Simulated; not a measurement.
# Ni(111) / 4 layers graphene / Ni(111) under bias, part 3 of 3

How much leaks through the barrier in Ni(111) / 4 layers graphene / Ni(111)?

unnamed code; plane-wave DFT, PBE+D3(BJ), PAW files, collinear spin; relaxation of a short slab with its lowest layers held; PAW set soft_1 (the session's first sound run).

So far. Step 2 (Relaxation of a short slab): The largest force component on a free atom ends at 0.024 eV/Å, under the tolerance of 0.03, after 4 steps. Step 3 (Current against voltage): The biased cycles converged, and the potential of a lead differs from one period to the next by at most 26 meV, within some hundredths of an eV as wanted.

## Step 5: The sweep with antiparallel moments

The upper electrode's moments are turned round and all else is kept, so that majority electrons of one side must enter minority states of the other.

e

This step: plane-wave DFT, PBE, PAW files, collinear spin; density and current solved under bias between two reservoirs (Landauer), middle relaxed in a short slab, bulk layers laid on; PAW set soft_1.

Contents of input.yaml:

```yaml
crystal:
  lattice:
    - [2.4918442969, 0.0, 0.0]
    - [-1.2459221485, 2.1580004634, 0.0]
    - [0.0, 0.0, 79.0862685469]
  atoms:
    - { symbol: Ni, position: [0.6666666667, 0.3333333333, 0.0885109404], spin: 1.0 }
    - { symbol: Ni, position: [0.0, 0.0, 0.1142370542], spin: 1.0 }
    - { symbol: Ni, position: [0.3333333333, 0.6666666667, 0.1399631681], spin: 1.0 }
    - { symbol: Ni, position: [0.6666666667, 0.3333333333, 0.1656892819], spin: 1.0 }
    - { symbol: Ni, position: [0.0, 0.0, 0.1914153958], spin: 1.0 }
    - { symbol: Ni, position: [0.3333333333, 0.6666666667, 0.2171415096], spin: 1.0 }
    - { symbol: Ni, position: [0.6666666667, 0.3333333333, 0.2428676235], spin: 1.0 }
    - { symbol: Ni, position: [0.0, 0.0, 0.2685937373], spin: 1.0 }
    - { symbol: Ni, position: [0.3333333333, 0.6666666667, 0.2943198512], spin: 1.0 }
    - { symbol: Ni, position: [0.6666666667, 0.3333333333, 0.320045965], spin: 1.0 }
    - { symbol: Ni, position: [0.0, 0.0, 0.3457720789], spin: 1.0 }
    - { symbol: Ni, position: [0.3333333333, 0.6666666667, 0.3714981927], spin: 1.0 }
    - { symbol: Ni, position: [0.6666666667, 0.3333333333, 0.3966199476], spin: 1.0 }
    - { symbol: Ni, position: [0.0, 0.0, 0.4218160707], spin: 1.0 }
    - { symbol: C, position: [0.0, 0.0, 0.4484112005] }
    - { symbol: C, position: [0.3333333333, 0.6666666667, 0.448406209] }
    - { symbol: C, position: [0.0, 0.0, 0.4911819195] }
    - { symbol: C, position: [0.6666666667, 0.3333333333, 0.4911730656] }
    - { symbol: C, position: [0.0, 0.0, 0.5344008354] }
    - { symbol: C, position: [0.3333333333, 0.6666666667, 0.5344091478] }
    - { symbol: C, position: [0.0, 0.0, 0.5767558525] }
    - { symbol: C, position: [0.6666666667, 0.3333333333, 0.5767650365] }
    - { symbol: Ni, position: [0.0, 0.0, 0.6033352452], spin: -1.0 }
    - { symbol: Ni, position: [0.3333333333, 0.6666666667, 0.6285018073], spin: -1.0 }
    - { symbol: Ni, position: [0.6666666667, 0.3333333333, 0.6542279211], spin: -1.0 }
    - { symbol: Ni, position: [0.0, 0.0, 0.679954035], spin: -1.0 }
    - { symbol: Ni, position: [0.3333333333, 0.6666666667, 0.7056801488], spin: -1.0 }
    - { symbol: Ni, position: [0.6666666667, 0.3333333333, 0.7314062627], spin: -1.0 }
    - { symbol: Ni, position: [0.0, 0.0, 0.7571323765], spin: -1.0 }
    - { symbol: Ni, position: [0.3333333333, 0.6666666667, 0.7828584904], spin: -1.0 }
    - { symbol: Ni, position: [0.6666666667, 0.3333333333, 0.8085846042], spin: -1.0 }
    - { symbol: Ni, position: [0.0, 0.0, 0.8343107181], spin: -1.0 }
    - { symbol: Ni, position: [0.3333333333, 0.6666666667, 0.8600368319], spin: -1.0 }
    - { symbol: Ni, position: [0.6666666667, 0.3333333333, 0.8857629458], spin: -1.0 }
    - { symbol: Ni, position: [0.0, 0.0, 0.9114890596], spin: -1.0 }
magnetization:
  spin_polarized: true
kpoints:
  mp_grid: { grid: [9, 9, 1] }
hamiltonian:
  xc: pbe
  pseudopotentials: { kind: paw, paw: { folder: soft_1 } }
scf:
  occupations: { method: fermi_dirac, width: 0.1 }
  max_iter: 80
output:
  current_voltage:
    leads: [[4, 5], [29, 30]]
    bias: [0.25, 0.5, 1.0]
    kmesh: [24, 24]
    de: 0.036
    electrode_ends: [13, 22]
  write_potential: true
  write_density: true
  volumetric_format: npy
```

Command:

```sh
> dft run input.yaml --threads 4 --pin off --max-ram 15360MiB --backend cpu --events-out ev --progress --plain --runs-dir out
```

Numbers of over 12 decimals in the logs are rounded to 6 here.

The program printed:

```text
Engine: dft, aarch64-unknown-linux-gnu
Pseudopotentials: kind: paw
Pseudopotential: Ni, paw, valence charge 18, recommended cutoff 420 eV (normal), soft_1/Ni.paw
Pseudopotential: C, paw, valence charge 4, recommended cutoff 420 eV (normal), soft_1/C.paw
Functional definition: PBE
  parameter kappa = 0.804
  parameter beta = 0.066725
  exchange = pbe_x(kappa = kappa, mu = beta*pi^2/3)
  correlation = pbe_c(beta = beta)
Crystal: 35 atoms, lattice volume = 425.279 Å³
Basis set: ecut = 420 eV, 8011 PW (Γ)
Bands: 327, of which v1, the nominal top of the filled ones, is band 259 counted from 1 (258 counted from 0)
Symmetry: 6 space group operations
Space group: P3m1 (ITA 156), of the structure as read, at distance tolerance 7.5e-5 Å
Magnetic group: BNS 156.49 (UNI 1279), of the structure as read, at distance tolerance 7.5e-5 Å
k-points: 12 of 81 (time reversal used)
Non-local potential: Ni, projectors of the file, l = 0: 3, l = 1: 2, l = 2: 3, l = 3: 1
Non-local potential: C, projectors of the file, l = 0: 2, l = 1: 2, l = 2: 1
PAW form: soft (Blöchl's): semilocal exchange-correlation on the pseudo side does not see the compensation charge
PAW one-centre angular grid: Ni, 590 points (default); XC on 64 Gauss nodes
PAW one-centre angular grid: C, 110 points (default); XC on 64 Gauss nodes
Starting moments: Σ|m| = 27 μB on 27 of 35 sites
Initial wavefunctions: pseudopotential atomic-orbital guess
Functional: x = pbe(κ = 0.804, μ = 0.219515), c = pbe(β = 0.066725)
SCF iter   1: F=—  HF=-159661.692343 eV  |F-HF|=—  |Δ(HF+E_count)|=         —  Δρ=4.26e-2 (↑4.26e-2 ↓4.24e-2)  dr2=3.26e1  dr2_m=3.23e-1  M=0.789 μB ∫|m|=24.447 μB  β_m=0.30  ethr=3.10e-3  ⟨swp⟩=6.2  Hψ=30861  notcnv=0  defer=291
Mixer restart at iter 1: flushing history
preconditioner: auto → LDOS  [metal: Δε(μ)=0.006 eV  Ē_g=8.899 eV  σ=0.100 eV  W_gap=0.01  n_scr=70 (ndim 8)  ℏωp=31.3 eV  f_vac=0.164  D(μ)=44.75/eV (n_scr^D=594)]
spin=Collinear: LDOS preconditioning applied to the charge; magnetization (m = ρ↑ − ρ↓) channel mixes plain (no charge-response kernel on spin).
SCF iter   2: F=—  HF=-159660.444241 eV  |F-HF|=—  |Δ(HF+E_count)|=    1.25e0  Δρ=2.20e-2 (↑2.18e-2 ↓2.20e-2)  dr2=7.12e0  dr2_m=5.66e-1  M=0.769 μB ∫|m|=22.227 μB  β_m=0.34  ethr=3.10e-3  ⟨swp⟩=2.3  Hψ=13070  notcnv=0  defer=921
SCF iter   3: F=—  HF=-159668.437453 eV  |F-HF|=—  |Δ(HF+E_count)|=    7.99e0  Δρ=1.65e-2 (↑1.64e-2 ↓1.65e-2)  dr2=4.79e0  dr2_m=6.48e-1  M=0.745 μB ∫|m|=21.340 μB  β_m=0.55  ethr=1.37e-3  ⟨swp⟩=2.6  Hψ=12180  notcnv=0  defer=921
[...]
bias +0 V, iteration  7: dr2 1.65e-3 eV, mean Fermi level 12.9174 eV
bias +0 V, iteration  8: dr2 7.34e-4 eV, mean Fermi level 12.9173 eV
[...]
bias +1 V, iteration 23: dr2 3.00e-6 eV, mean Fermi level 12.9224 eV
bias +1 V, iteration 24: dr2 3.65e-7 eV, mean Fermi level 12.9224 eV
bias +1 V, iteration 25: dr2 6.61e-7 eV, mean Fermi level 12.9224 eV
bias +1 V, iteration 26: dr2 5.95e-8 eV, mean Fermi level 12.9224 eV
transmission: 574 of 5734 steps passed
transmission: 1150 of 5734 steps passed
[...]
transmission: 4017 of 5734 steps passed
WARN: the run was ended behind the SCF: a stop after 4512 completed steps of the transmission. The result of record stands; what else was asked for is given out only as far as it was finished by then, or is formed of that. The run will not end as completed
SCF converged after 19 iterations
Magnetization: 0.5447 μB (259.2723 up, 258.7277 down)
Absolute magnetization: 18.2626 μB (∫|ρ↑−ρ↓|, with the PAW one-centre terms)
Spin contamination: 5.7895 ħ² per cell (⟨S²⟩ above its minimum at these occupations)
Per-site moments (μB) at R_I (Å): [(0.676993, 1.027886), (0.670647, 1.027886), (0.627895, 1.027886), (0.616516, 1.027886), (0.616578, 1.027886), (0.620883, 1.027886), (0.620219, 1.027886), (0.624155, 1.027886), (0.622567, 1.027886), (0.620601, 1.027886), (0.615949, 1.027886), (0.602521, 1.011852), (0.586555, 1.011852), (0.530348, 0.867615), (-0.011739, 0.593450), (0.021337, 0.593450), (-0.000576507, 0.593450), (0.000 [...]
Free energy (F): -159678.057740 eV
Harris-Foulkes:  -159678.057740 eV  (|F-HF|=3.83e-8)
Internal energy: -159676.573483 eV  (E = F + TS)
E sigma→0 (E₀):  -159677.315612 eV
Entropy (-TS):   -1.484257 eV (-42.407 meV/atom)
Fermi energy:    12.914081 eV
--- Per-component energies (eV) ---
  E_band       = -10103.430340
  E_kinetic    = 9862.943323
  E_local      = -1108229.145908  (includes V_loc(G=0)·N_el)
  E_nonlocal   = -2982.484892
  E_hartree    = 555928.312136
  E_xc         = -3419.134675
  E_vxc        = -4389.347211  (∫ρ·V_xc dr)
  E_paw        = -45525.401274  (= ΣΔE_a)
  E_vpaw       = -16222.180009  (= ΣTr[D̂ρ^β])
  E_aug_tail   = 0.027780  (compensation charges beyond the density's cutoff)
  E_ewald      = 434688.310026
  E_smearing   = -1.484257  (= −TS)
  E_closure    = 0.000000  (closes the sum)
  Σ components = -159678.057740   (vs F -159678.057740, Δ=0.00e0)
--- Band table (eV; the first three rows and the last of 24) ---
  k-point 0 ↑: bands = [... 255 lower, 12.2306, 12.2336, 12.2480, 12.2480, 12.2498, 12.2498, 12.2552, 12.2552, ... 64 higher]
  k-point 1 ↑: bands = [... 255 lower, 12.1527, 12.1817, 12.2251, 12.2396, 12.2617, 12.2986, 12.3125, 12.3200, ... 64 higher]
  k-point 2 ↑: bands = [... 255 lower, 12.2480, 12.2745, 12.2855, 12.3228, 12.3491, 12.3876, 12.3976, 12.4650, ... 64 higher]
  k-point 11 ↓: bands = [... 255 lower, 12.9917, 12.9934, 13.0317, 13.0383, 13.0387, 13.1542, 13.2480, 13.5917, ... 64 higher]
Error: SIGTERM received: cancelled by the caller after 4512 completed steps of the transmission, in an analysis behind the self-consistent cycle: that cycle's result was reported, and what else the deck asks for behind it is given out only as far as it was finished by then, or is formed of that: a resume of the run directory makes the rest
```

Elapsed: 69 min, on 4 threads of Arm Neoverse V1, shared host; peak memory 5.2 GiB.

The run was cut off at the time limit after its SCF loop had closed; no result of it is taken.

The program's message: “Error: SIGTERM received: cancelled by the caller after 4512 completed steps of the transmission, in an analysis behind the self-consistent cycle: that cycle's result was reported, and what else the de …”

## Step 6: Summary of results

```json
{
 "conductance at 0 V": "1.2e11 S/m²",
 "current density at 0.25 V": "1.31e10 A/m²",
 "current density at 0.5 V": "1.42e10 A/m²",
 "current density at 1 V": "2.83e10 A/m²",
 "voltage drop at 1 V": "0.999 V"
}
```

The junction passes 2.8e10 A/m² at 1 V and has a conductance of 1.2e11 S/m² at 0 V. With 8.3e-5 G0 per surface cell the junction is in the tunnelling regime. 99.9 % of the bias falls between the cuts in the two leads at 1 V, the rest at the reservoirs. I/V changes by a factor of 0.54 from 0.25 to 1 V: the curve is sublinear. The conductance at 0 V is 2.3 times I/V at 0.25 V: the 0 V transmission averaged over ±0.125 eV is 1.5e-4; the step from there to 3.6e-5 is the change of the transmission under bias. At 0.25 V, 0.5 V and 1 V over twice as many electrons sit in bound states, filled by the side they lie on, as have moved at the junction, so that rule weighs in the charge and the field there. The program's estimate of what unresolved edges and levels may hide is 1.9 times the current at worst; it passes a fifth at 0.25, 0.5 and 1 V, so those currents, and ratios taken from them, are uncertain by as much. On every other k-point the current differs by up to 14 % (at 0.25 V), so the mesh isn't converged. Near the Fermi level graphene has states only about the K points; elsewhere in the zone it is a barrier, so the current depends on which wavevectors the leads offer. One magnetic start was tried, and the two spins conduct in parallel without mixing. The graphene is strained by 1.3 % in plane.

[Logs are printed without paths, hosts, clocks, repeated set-up lines and the standing remarks that a program may print on its own settings, such as how far it seeks lower states.]

[Hosts, paths, dates, database ids (printed as entryN), source tags and the programs' standing remarks are cut or masked in the printed files.]
